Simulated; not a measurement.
Entries from a set of simulations; values are calculated unless marked as measured.

### Surface bands of Ir(111), 11 layers

The cell holds 11 atoms: 11 Ir. Cell: a = 2.715 Å, b = 2.715 Å, c = 40.170 Å, α = 90.0°, β = 90.0°, γ = 60.0°. Vacuum lies along c.

| Item | Value |
| --- | --- |
| method | plane-wave DFT, PBE, built-in PAW (and 1 further level or step) |
| program | unnamed code |
| settings of one run | cutoff 420 eV, 18×18×1 k-mesh, Fermi-Dirac occupations, smearing width 0.05 eV, surface Ir(111), 11 layers, PAW set soft 2 |
| cost | 5 runs, 17 min in all on 4 threads of Intel Xeon Gold 6455B (Sapphire Rapids), shared host (the runs of this entry) |
| notes | The program’s warnings: xc potential rough in thin density. The slab has an inversion centre, so with spin-orbit coupling every level stays doubly degenerate, and a Rashba splitting of one face can’t be read off as a split pair. The in-plane lattice is held at a typed value, so part of the relaxation answers the strain against the functional’s own lattice constant. Image-potential states are missing at this level, since the potential falls off too fast in the vacuum. |
| work function | 5.52 eV |
| surface-weighted level nearest the Fermi level at the zone centre | -0.104 eV |
| surface-weighted level nearest the Fermi level at K | -1.30 eV |
| surface-weighted level nearest the Fermi level at M | 0.450 eV |

10 levels at the symmetry points, from 3 eV under the Fermi level to 2.0 eV over it, pass the bound for weight on the outer layers; the nearest lies at -0.10 eV at Γ. Levels are listed where the outer two layers of both faces together hold 0.3 more of the projected weight than an even spread would give them (0.9 at most); these levels are without spin-orbit coupling; free-electron-like surface states are only partly caught by such projections, and levels that are merely confined by the slab can pass too.

[Hosts, paths, dates, database ids (printed as entryN), source tags and the programs' standing remarks are cut or masked in the printed files.]

[Maps of the electrostatic potential energy from the program leave out the sawtooth potential of an applied field or a dipole correction, so their vacuum need not be flat; planar profiles and work functions include it.]
